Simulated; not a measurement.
# How fast states decay through TiCdS3

A new crystal, TiCdS3: structure, gap and complex bands. It is built by putting S for O in the TiCdO3 structure of space group R-3, with the volume rescaled by atomic radii. The parent structure comes from the Materials Project.

Program: an electronic-structure code. Level of theory: PBE DFT, plane waves, PAW files, in the first sound run; inputs show where later runs differ. Results are calculated unless marked as measured.

The structure was built from a prototype and need not be the compound's stable phase.

## Step 1: The starting structure

Symmetry: R-3, No. 148, trigonal system. Conventional cell: a = 5.846 Å, b = 5.846 Å, c = 16.565 Å, α = 90.00°, β = 90.00°, γ = 120.00°. Nearest to Ti lie 6 S at 2.10 to 2.32 Å. Cd has 6 S at 2.48 to 2.69 Å nearest. Nearest to S lie 2 Ti at 2.10 to 2.32 Å and 2 Cd at 2.48 to 2.69 Å. It derives from TiCdO3. S for O in the TiCdO3 structure of space group R-3. Farther neighbours and most contacts between anions are not listed.

## Step 2: Cell and atoms at rest

The substituted atoms don't fit the parent's cell, so cell and atoms relax together. A small smearing keeps the run stable in case the gap closes on the way.

input.yaml

```yaml
crystal:
  lattice:
    - [2.9228125449, 1.6874866096, 5.5217584141]
    - [-2.9228125449, 1.6874866096, 5.5217584141]
    - [0.0, -3.3749732191, 5.5217584141]
  atoms:
    - { symbol: Ti, position: [0.84994551, 0.84994551, 0.84994551] }
    - { symbol: Ti, position: [0.15005449, 0.15005449, 0.15005449] }
    - { symbol: Cd, position: [0.63681753, 0.63681753, 0.63681753] }
    - { symbol: Cd, position: [0.36318247, 0.36318247, 0.36318247] }
    - { symbol: S, position: [0.80450407, 0.43769191, 0.03580183] }
    - { symbol: S, position: [0.43769191, 0.03580183, 0.80450407] }
    - { symbol: S, position: [0.03580183, 0.80450407, 0.43769191] }
    - { symbol: S, position: [0.19549593, 0.56230809, 0.96419817] }
    - { symbol: S, position: [0.96419817, 0.19549593, 0.56230809] }
    - { symbol: S, position: [0.56230809, 0.96419817, 0.19549593] }
kpoints:
  mp_grid: { grid: [4, 4, 4] }
scf:
  occupations: { method: gaussian, width: 0.03 }
hamiltonian:
  xc: pbe
output:
  forces: true
  stress: true
relax:
  f_tol: 0.02
  max_steps: 60
  cell: {}
```

Launch:

```console
$ dft run input.yaml --threads 2 --pin off --max-ram 4096MiB --backend cpu --events-out ev --progress --plain --runs-dir out
```

Numbers of over 12 decimals in the logs are rounded to 6 here.

The program printed:

```text
Engine: dft, aarch64-unknown-linux-gnu
Pseudopotentials: kind: paw
Pseudopotential: Ti, paw, valence charge 12, recommended cutoff 420 eV (normal), Ti.paw
Pseudopotential: Cd, paw, valence charge 20, recommended cutoff 420 eV (normal), Cd.paw
Pseudopotential: S, paw, valence charge 6, recommended cutoff 420 eV (normal), S.paw
Functional definition: PBE
  parameter kappa = 0.804
  parameter beta = 0.066725
  exchange = pbe_x(kappa = kappa, mu = beta*pi^2/3)
  correlation = pbe_c(beta = beta)
Crystal: 10 atoms, lattice volume = 163.407 Å³
Basis set: ecut = 420 eV, 3217 PW (Γ), exchange–correlation on 90×90×90 points (8 copies of the dense FFT grid, shifted against one another)
Bands: 60, of which v1, the nominal top of the filled ones, is band 50 counted from 1 (49 counted from 0)
Symmetry: 6 space group operations
Space group: R-3 (ITA 148), of the structure as read, at distance tolerance 5.5e-5 Å
k-points: 14 of 64
Non-local potential: Ti, projectors of the file, l = 0: 3, l = 1: 2, l = 2: 3, l = 3: 1
Non-local potential: Cd, projectors of the file, l = 0: 3, l = 1: 2, l = 2: 2, l = 3: 1
Non-local potential: S, projectors of the file, l = 0: 2, l = 1: 2, l = 2: 2
PAW form: soft (Blöchl's): semilocal exchange-correlation on the pseudo side does not see the compensation charge
PAW one-centre angular grid: Ti, 590 points (default); XC on 64 Gauss nodes
PAW one-centre angular grid: Cd, 590 points (default); XC on 64 Gauss nodes
PAW one-centre angular grid: S, 110 points (default); XC on 64 Gauss nodes
Initial density: superposition of atomic densities (neutral atoms: chi_scale 0, normalization atom), corrected by the library's trained network
Initial wavefunctions: pseudopotential atomic-orbital guess
Functional: x = pbe(κ = 0.804, μ = 0.219515), c = pbe(β = 0.066725)
SCF iter   1: F=—  HF=-26924.857221 eV  |F-HF|=—  |Δ(HF+E_count)|=         —  Δρ=5.41e-3  dr2=6.09e-2  ethr=1.77e-3  ⟨swp⟩=6.3  Hψ=3055  notcnv=0
preconditioner: auto → Resta (q_TF=auto, 2.514 Å⁻¹)  ε∞=7.8  [insulator: Δε(μ)=1.028 eV  Ē_g=9.157 eV  σ=0.030 eV  W_gap=1.00  n_scr=52 (ndim 8)  ℏωp=24.0 eV  f_vac=0.011  D(μ)=0.00/eV (n_scr^D=0)  ε∞_Penn≈7.8]
SCF iter   2: F=—  HF=-26924.843019 eV  |F-HF|=—  |Δ(HF+E_count)|=   1.42e-2  Δρ=2.90e-3  dr2=1.17e-2  ethr=6.09e-5  ⟨swp⟩=3.1  Hψ=1470  notcnv=0  defer=55
SCF iter   3: F=—  HF=-26924.841334 eV  |F-HF|=—  |Δ(HF+E_count)|=   1.69e-3  Δρ=1.51e-3  dr2=4.14e-3  ethr=1.17e-5  ⟨swp⟩=2.1  Hψ=1267  notcnv=0  defer=55
SCF iter   4: F=—  HF=-26924.841043 eV  |F-HF|=—  |Δ(HF+E_count)|=   2.91e-4  Δρ=2.55e-4  dr2=2.17e-4  ethr=4.14e-6  ⟨swp⟩=2.1  Hψ=1115  notcnv=0  defer=55
SCF iter   5: F=—  HF=-26924.841049 eV  |F-HF|=—  |Δ(HF+E_count)|=   5.38e-6  Δρ=1.10e-4  dr2=3.76e-5  ethr=2.17e-7  ⟨swp⟩=2.0  Hψ=990  notcnv=0  defer=55
SCF iter   6: F=—  HF=-26924.841154 eV  |F-HF|=—  |Δ(HF+E_count)|=   1.06e-4  Δρ=3.71e-5  dr2=3.56e-6  ethr=3.76e-8  ⟨swp⟩=2.0  Hψ=1074  notcnv=0  defer=55
SCF iter   7: F=—  HF=-26924.841157 eV  |F-HF|=—  |Δ(HF+E_count)|=   2.72e-6  Δρ=1.01e-5  dr2=1.83e-7  ethr=3.56e-9  ⟨swp⟩=2.1  Hψ=1206  notcnv=0  defer=55
SCF iter   8: F=-26924.841157 eV  HF=-26924.841157 eV  |F-HF|=3.93e-9  |Δ(HF+E_count)|=   1.81e-7  Δρ=3.13e-6  dr2=1.11e-8  ethr=1.00e-10  ⟨swp⟩=4.0  Hψ=2771  notcnv=0
SCF 1 converged in 8 iterations: F = -26924.841157 eV  dr2 = 1.11e-8
  greatest PAW one-centre occupation: 1.000 electrons in one spin orbital (limit 2), on the Cd atom at site 3 (counted from 0), in its partial waves of l = 0
relax step   1: F+E_penalty+E_count = -26924.84115720 eV  Δ(F+E_penalty+E_count) = +0.000e0 eV  max|allowed force component| = 3.014e0 eV/Å  Δτ_max = 0.0000 Å  P = +38.029 GPa  Ω = 163.407 Å³  (8 SCF iters, dr2 threshold 1.00e-7 eV, accepted)
Crystal: 10 atoms, lattice volume = 187.563 Å³
Basis set: ecut = 420 eV, 3703 PW (Γ), exchange–correlation on 90×90×90 points (8 copies of the dense FFT grid, shifted against one another)
Initial density: handed on by an earlier stage of this run
Initial wavefunctions: those handed on with the density
SCF iter   1: F=—  HF=-26929.963296 eV  |F-HF|=—  |Δ(HF+E_count)|=         —  Δρ=2.93e-2  dr2=4.37e0  ethr=3.10e-3  ⟨swp⟩=8.6  Hψ=3563  notcnv=0
preconditioner: auto → Resta (q_TF=auto, 2.457 Å⁻¹)  ε∞=7.3  [insulator: Δε(μ)=1.361 eV  Ē_g=8.903 eV  σ=0.030 eV  W_gap=1.00  n_scr=52 (ndim 8)  ℏωp=22.4 eV  f_vac=0.027  D(μ)=0.00/eV (n_scr^D=0)  ε∞_Penn≈7.3]
SCF iter   2: F=—  HF=-26929.470831 eV  |F-HF|=—  |Δ(HF+E_count)|=   4.92e-1  Δρ=2.03e-2  dr2=9.73e-1  ethr=3.10e-3  ⟨swp⟩=3.0  Hψ=1285  notcnv=0  defer=56
SCF iter   3: F=—  HF=-26929.334620 eV  |F-HF|=—  |Δ(HF+E_count)|=   1.36e-1  Δρ=5.30e-3  dr2=1.77e-1  ethr=9.73e-4  ⟨swp⟩=3.0  Hψ=1177  notcnv=0  defer=56
SCF iter   4: F=—  HF=-26929.304570 eV  |F-HF|=—  |Δ(HF+E_count)|=   3.00e-2  Δρ=2.36e-3  dr2=1.44e-2  ethr=1.77e-4  ⟨swp⟩=2.0  Hψ=1115  notcnv=0  defer=56
SCF iter   5: F=—  HF=-26929.304480 eV  |F-HF|=—  |Δ(HF+E_count)|=   9.03e-5  Δρ=8.01e-4  dr2=3.24e-3  ethr=1.44e-5  ⟨swp⟩=2.0  Hψ=1200  notcnv=0  defer=56
SCF iter   6: F=—  HF=-26929.304771 eV  |F-HF|=—  |Δ(HF+E_count)|=   2.91e-4  Δρ=5.47e-4  dr2=1.18e-3  ethr=3.24e-6  ⟨swp⟩=2.1  Hψ=1027  notcnv=0  defer=56
SCF iter   7: F=—  HF=-26929.304751 eV  |F-HF|=—  |Δ(HF+E_count)|=   2.05e-5  Δρ=1.17e-4  dr2=3.40e-5  ethr=1.18e-6  ⟨swp⟩=2.0  Hψ=963  notcnv=0  defer=56
SCF iter   8: F=—  HF=-26929.304770 eV  |F-HF|=—  |Δ(HF+E_count)|=   1.95e-5  Δρ=2.63e-5  dr2=1.93e-6  ethr=3.40e-8  ⟨swp⟩=2.0  Hψ=1208  notcnv=0  defer=56
SCF iter   9: F=-26929.304772 eV  HF=-26929.304772 eV  |F-HF|=4.35e-8  |Δ(HF+E_count)|=   1.73e-6  Δρ=8.37e-6  dr2=2.25e-7  ethr=1.00e-9  ⟨swp⟩=4.0  Hψ=2752  notcnv=0
SCF 2 converged in 9 iterations: F = -26929.304772 eV  dr2 = 2.25e-7
relax step   2: F+E_penalty+E_count = -26929.30477215 eV  Δ(F+E_penalty+E_count) = -4.464e0 eV  max|allowed force component| = 7.456e-1 eV/Å  Δτ_max = 0.0686 Å  P = +11.226 GPa  Ω = 187.563 Å³  energy of the carried Pulay correction = -4.648e-3 eV  (9 SCF iters, dr2 threshold 1.00e-6 eV, accepted)
Crystal: 10 atoms, lattice volume = 201.744 Å³
Basis set: ecut = 420 eV, 3961 PW (Γ), exchange–correlation on 90×90×90 points (8 copies of the dense FFT grid, shifted against one another)
iter 1 solved again at ethr=5.61e-4 eV; its pass at ethr=3.10e-3 eV (dr2=5.61e-1 eV) is discarded
SCF iter   1: F=—  HF=-26930.024936 eV  |F-HF|=—  |Δ(HF+E_count)|=         —  Δρ=1.05e-2  dr2=5.56e-1  ethr=5.61e-4  ⟨swp⟩=1.0  Hψ=3770  notcnv=0
[...]
SCF iter   5: F=—  HF=-26929.947110 eV  |F-HF|=—  |Δ(HF+E_count)|=   2.67e-4  Δρ=2.38e-4  dr2=2.97e-4  ethr=1.80e-6  ⟨swp⟩=2.0  Hψ=1287  notcnv=0  defer=18
SCF iter   6: F=—  HF=-26929.947225 eV  |F-HF|=—  |Δ(HF+E_count)|=   1.15e-4  Δρ=9.38e-5  dr2=3.30e-5  ethr=2.97e-7  ⟨swp⟩=2.6  Hψ=1249  notcnv=0  defer=18
SCF iter   7: F=—  HF=-26929.947240 eV  |F-HF|=—  |Δ(HF+E_count)|=   1.56e-5  Δρ=3.77e-5  dr2=3.84e-6  ethr=3.30e-8  ⟨swp⟩=2.0  Hψ=1208  notcnv=0  defer=18
SCF iter   8: F=-26929.947241 eV  HF=-26929.947242 eV  |F-HF|=2.62e-8  |Δ(HF+E_count)|=   1.31e-6  Δρ=1.35e-5  dr2=6.99e-7  ethr=1.00e-9  ⟨swp⟩=4.0  Hψ=2728  notcnv=0
SCF 3 converged in 8 iterations: F = -26929.947241 eV  dr2 = 6.99e-7
relax step   3: F+E_penalty+E_count = -26929.94724149 eV  Δ(F+E_penalty+E_count) = -6.425e-1 eV  max|allowed force component| = 2.768e-1 eV/Å  Δτ_max = 0.0433 Å  P = +2.657 GPa  Ω = 201.744 Å³  energy of the carried Pulay correction = -7.092e-3 eV  (8 SCF iters, dr2 threshold 1.00e-6 eV, accepted)
[...]
relax step   4: F+E_penalty+E_count = -26930.00581570 eV  Δ(F+E_penalty+E_count) = -5.857e-2 eV  max|allowed force component| = 6.830e-2 eV/Å  Δτ_max = 0.0215 Å  P = +0.312 GPa  Ω = 206.268 Å³  energy of the carried Pulay correction = -7.833e-3 eV  (7 SCF iters, dr2 threshold 1.00e-6 eV, accepted)
[...]
relax step   5: F+E_penalty+E_count = -26930.00905110 eV  Δ(F+E_penalty+E_count) = -3.235e-3 eV  max|allowed force component| = 5.741e-2 eV/Å  Δτ_max = 0.0067 Å  P = -0.049 GPa  Ω = 206.984 Å³  energy of the carried Pulay correction = -7.949e-3 eV  (5 SCF iters, dr2 threshold 7.19e-7 eV, accepted)
[...]
relax step   6: F+E_penalty+E_count = -26930.00970571 eV  Δ(F+E_penalty+E_count) = -6.546e-4 eV  max|allowed force component| = 1.836e-2 eV/Å  Δτ_max = 0.0190 Å  P = -0.043 GPa  Ω = 207.125 Å³  energy of the carried Pulay correction = -7.971e-3 eV  (6 SCF iters, dr2 threshold 2.06e-7 eV, accepted)
[...]
relax step   7: F+E_penalty+E_count = -26930.01005222 eV  Δ(F+E_penalty+E_count) = -3.465e-4 eV  max|allowed force component| = 7.636e-3 eV/Å  Δτ_max = 0.0054 Å  P = +0.010 GPa  Ω = 206.862 Å³  energy of the carried Pulay correction = -7.929e-3 eV  (6 SCF iters, dr2 threshold 1.12e-8 eV, accepted)
[...]
relax step   8: F+E_penalty+E_count = -26930.02888627 eV  Δ(F+E_penalty+E_count) = -1.883e-2 eV  max|allowed force component| = 8.051e-3 eV/Å  Δτ_max = 0.0000 Å  P = +0.200 GPa  Ω = 206.862 Å³  stress off target by 2.25e-1 GPa  SCF on the basis re-selected at this cell (its energy is not comparable with the rows above)  (7 SCF iters)
[...]
relax step   9: F+E_penalty+E_count = -26930.02919091 eV  Δ(F+E_penalty+E_count) = -3.046e-4 eV  max|allowed force component| = 1.135e-3 eV/Å  Δτ_max = 0.0017 Å  P = +0.008 GPa  Ω = 207.375 Å³  energy of the carried Pulay correction = -7.114e-5 eV  (6 SCF iters, dr2 threshold 1.27e-7 eV, accepted)
iter 1 solved again at ethr=6.93e-8 eV; its pass at ethr=3.10e-3 eV (dr2=6.93e-5 eV) is discarded
SCF iter   1: F=—  HF=-26930.029119 eV  |F-HF|=—  |Δ(HF+E_count)|=         —  Δρ=2.80e-5  dr2=5.40e-8  ethr=6.93e-8  ⟨swp⟩=3.6  Hψ=5255  notcnv=0
preconditioner: auto → Resta (q_TF=auto, 2.416 Å⁻¹)  ε∞=8.5  [insulator: Δε(μ)=0.992 eV  Ē_g=7.776 eV  σ=0.030 eV  W_gap=1.00  n_scr=58 (ndim 8)  ℏωp=21.3 eV  f_vac=0.024  D(μ)=0.00/eV (n_scr^D=0)  ε∞_Penn≈8.5]
SCF iter   2: F=—  HF=-26930.029253 eV  |F-HF|=—  |Δ(HF+E_count)|=   1.34e-4  Δρ=1.42e-5  dr2=1.86e-8  ethr=5.40e-11  ⟨swp⟩=2.1  Hψ=1509  notcnv=0
SCF iter   3: F=—  HF=-26930.029261 eV  |F-HF|=—  |Δ(HF+E_count)|=   7.93e-6  Δρ=1.20e-6  dr2=4.40e-9  ethr=1.86e-11  ⟨swp⟩=2.0  Hψ=1235  notcnv=0
SCF iter   4: F=—  HF=-26930.029261 eV  |F-HF|=—  |Δ(HF+E_count)|=   1.78e-9  Δρ=9.68e-7  dr2=3.88e-9  ethr=4.40e-12  ⟨swp⟩=2.2  Hψ=1177  notcnv=0
SCF iter   5: F=—  HF=-26930.029261 eV  |F-HF|=—  |Δ(HF+E_count)|=   6.10e-9  Δρ=4.53e-7  dr2=6.39e-10  ethr=3.88e-12  ⟨swp⟩=2.2  Hψ=1058  notcnv=0
SCF iter   6: F=—  HF=-26930.029261 eV  |F-HF|=—  |Δ(HF+E_count)|=  9.17e-10  Δρ=2.12e-7  dr2=1.07e-10  ethr=1.00e-12  ⟨swp⟩=2.0  Hψ=1189  notcnv=0
SCF iter   7: F=-26930.029261 eV  HF=-26930.029261 eV  |F-HF|=3.64e-12  |Δ(HF+E_count)|=  1.27e-10  Δρ=1.05e-7  dr2=1.92e-11  ethr=1.00e-12  ⟨swp⟩=4.0  Hψ=2554  notcnv=0
SCF 10 converged in 7 iterations: F = -26930.029261 eV  dr2 = 1.92e-11
relax step  10: F+E_penalty+E_count = -26930.02926076 eV  Δ(F+E_penalty+E_count) = -6.985e-5 eV  max|allowed force component| = 1.141e-3 eV/Å  Δτ_max = 0.0000 Å  P = +0.007 GPa  Ω = 207.375 Å³  stress off target by 8.57e-3 GPa  SCF on the basis re-selected at this cell (its energy is not comparable with the rows above)  (7 SCF iters)
basis re-selected at this cell: Δ(F+E_penalty+E_count) = -6.985e-5 eV, ΔP = -0.001 GPa vs the last step (what re-selecting the basis moved, of the pressure what is left beyond the Pulay correction that the steps carried, after the strain that the cell walked since its last selection, with what the two solves' SCF thresholds leave and, on support functions, any second-order correction that the steps lacked; it is no m [...]
SCF converged after 7 iterations
Free energy (F): -26930.029261 eV
Harris-Foulkes:  -26930.029261 eV  (|F-HF|=3.64e-12)
Internal energy: -26930.029261 eV  (E = F + TS)
E sigma→0 (E₀):  -26930.029261 eV
Fermi energy:    8.031730 eV
--- Per-component energies (eV) ---
  E_band       = -1406.231874
  E_kinetic    = 2191.325327
  E_local      = -10762.532850  (includes V_loc(G=0)·N_el)
  E_nonlocal   = 250.405134
  E_hartree    = 4787.711230
  E_xc         = -1131.178529
  E_vxc        = -1211.847669  (∫ρ·V_xc dr)
  E_paw        = -13861.956036  (= ΣΔE_a)
  E_vpaw       = -1449.004898  (= ΣTr[D̂ρ^β])
  E_aug_tail   = 0.000287  (compensation charges beyond the density's cutoff)
  E_ewald      = -8403.803823
  E_smearing   = -0.000000  (= −TS)
  E_closure    = 0.000000  (closes the sum)
  Σ components = -26930.029261   (vs F -26930.029261, Δ=0.00e0)
--- Forces (eV/Å), atoms counted from 1 ---
  atom   1  Ti     0.00000000    -0.00000000    -0.00002832
  atom   2  Ti     0.00000000     0.00000000     0.00002832
  atom   3  Cd    -0.00000000     0.00000000     0.00044593
  atom   4  Cd     0.00000000    -0.00000000    -0.00044593
  atom   5  S      0.00005952    -0.00008712     0.00114141
  atom   6  S     -0.00010521    -0.00000798     0.00114141
  atom   7  S      0.00004569     0.00009510     0.00114141
  atom   8  S     -0.00005952     0.00008712    -0.00114141
  atom   9  S     -0.00004569    -0.00009510    -0.00114141
  atom  10  S      0.00010521     0.00000798    -0.00114141
  max |Σ_I F_I| component: 1.34e-17 eV/Å
--- Stress (GPa, compression-positive) ---
        0.008567      -0.000000       0.000000
        0.000000       0.008567      -0.000000
       -0.000000      -0.000000       0.004620
  P = ⅓ Tr σ = 0.0073 GPa (0.073 kbar)
--- Relaxed structure (8 steps of the walk, 8 accepted, 2 SCFs on fresh bases) ---
  F+E_penalty+E_count = -26930.02926076 eV   max|allowed force component| = 1.141e-3 eV/Å   (the final SCF, on the basis selected at the relaxed cell)
  cell:  # Å, volume = 207.3750 Å³
    - [3.183757, 1.838143, 5.905899]
    - [-3.183757, 1.838143, 5.905899]
    - [5.196491545824864e-18, -3.676286, 5.905899]
  atoms:
    - { symbol: Ti, position: [0.845479, 0.845479, 0.845479] }
    - { symbol: Ti, position: [0.154521, 0.154521, 0.154521] }
    - { symbol: Cd, position: [0.635380, 0.635380, 0.635380] }
    - { symbol: Cd, position: [0.364620, 0.364620, 0.364620] }
    - { symbol: S, position: [0.789701, 0.434068, 0.041587] }
    - { symbol: S, position: [0.434068, 0.041587, 0.789701] }
    - { symbol: S, position: [0.041587, 0.789701, 0.434068] }
    - { symbol: S, position: [0.210299, 0.565932, 0.958413] }
    - { symbol: S, position: [0.958413, 0.210299, 0.565932] }
    - { symbol: S, position: [0.565932, 0.958413, 0.210299] }
```

Wall time 45 s (2 threads of Arm Neoverse V1, shared host); peak memory 0.61 GiB; 88 s of CPU time.

Step by step:

```csv
step,energy less that of the first step (eV),largest force component (eV/Å),pressure (GPa),volume (Å³)
1,0.0000,3.0135,38.03,163.41
2,-4.4636,0.7456,11.23,187.56
3,-5.1061,0.2768,2.66,201.74
4,-5.1647,0.0683,0.31,206.27
5,-5.1679,0.0574,-0.05,206.98
6,-5.1685,0.0184,-0.04,207.12
7,-5.1689,0.0076,0.01,206.86
8*,-5.1877,0.0081,0.20,206.86
9,-5.1880,0.0011,0.01,207.38
10*,-5.1881,0.0011,0.01,207.38
```

Relaxation steps marked * repeat the geometry before them on a plane-wave basis chosen anew for their cell, so energy and pressure can jump there.

Forces are held to the 6 operations that the run works with; a distortion that breaks them can't arise in this run.

```csv
"conventional cell, symmetrised",before,after,change
a (Å),5.846,6.368,+8.9 %
b (Å),5.846,6.368,+8.9 %
c (Å),16.565,17.718,+7.0 %
volume (Å³/atom),16.34,20.74,+26.9 %
```

The atoms that moved most (Å, as changes of fractional coordinates times the final cell):

```csv
atom,dx,dy,dz,length
S5,-0.036,-0.055,-0.075,0.099
S10,0.030,-0.058,0.075,0.099
S9,-0.066,0.003,0.075,0.099
S7,0.066,-0.003,-0.075,0.099
S8,0.036,0.055,0.075,0.099
S6,-0.030,0.058,-0.075,0.099
Ti1,0.000,0.000,-0.079,0.079
Ti2,0.000,0.000,0.079,0.079
```

This step gave:

- free energy: -26930.0293 eV
- Fermi energy: 8.032 eV
- pressure: 0.007251 GPa

The largest force component on a free atom ends at 0.0011 eV/Å.

(Continued in part 2 of 3.)

[Logs are printed without paths, hosts, clocks, repeated set-up lines and the standing remarks that a program may print on its own settings, such as how far it seeks lower states.]

[Hosts, paths, dates, database ids (printed as entryN), source tags and the programs' standing remarks are cut or masked in the printed files.]

[New means built here by substitution; the compound itself may be known and measured.]
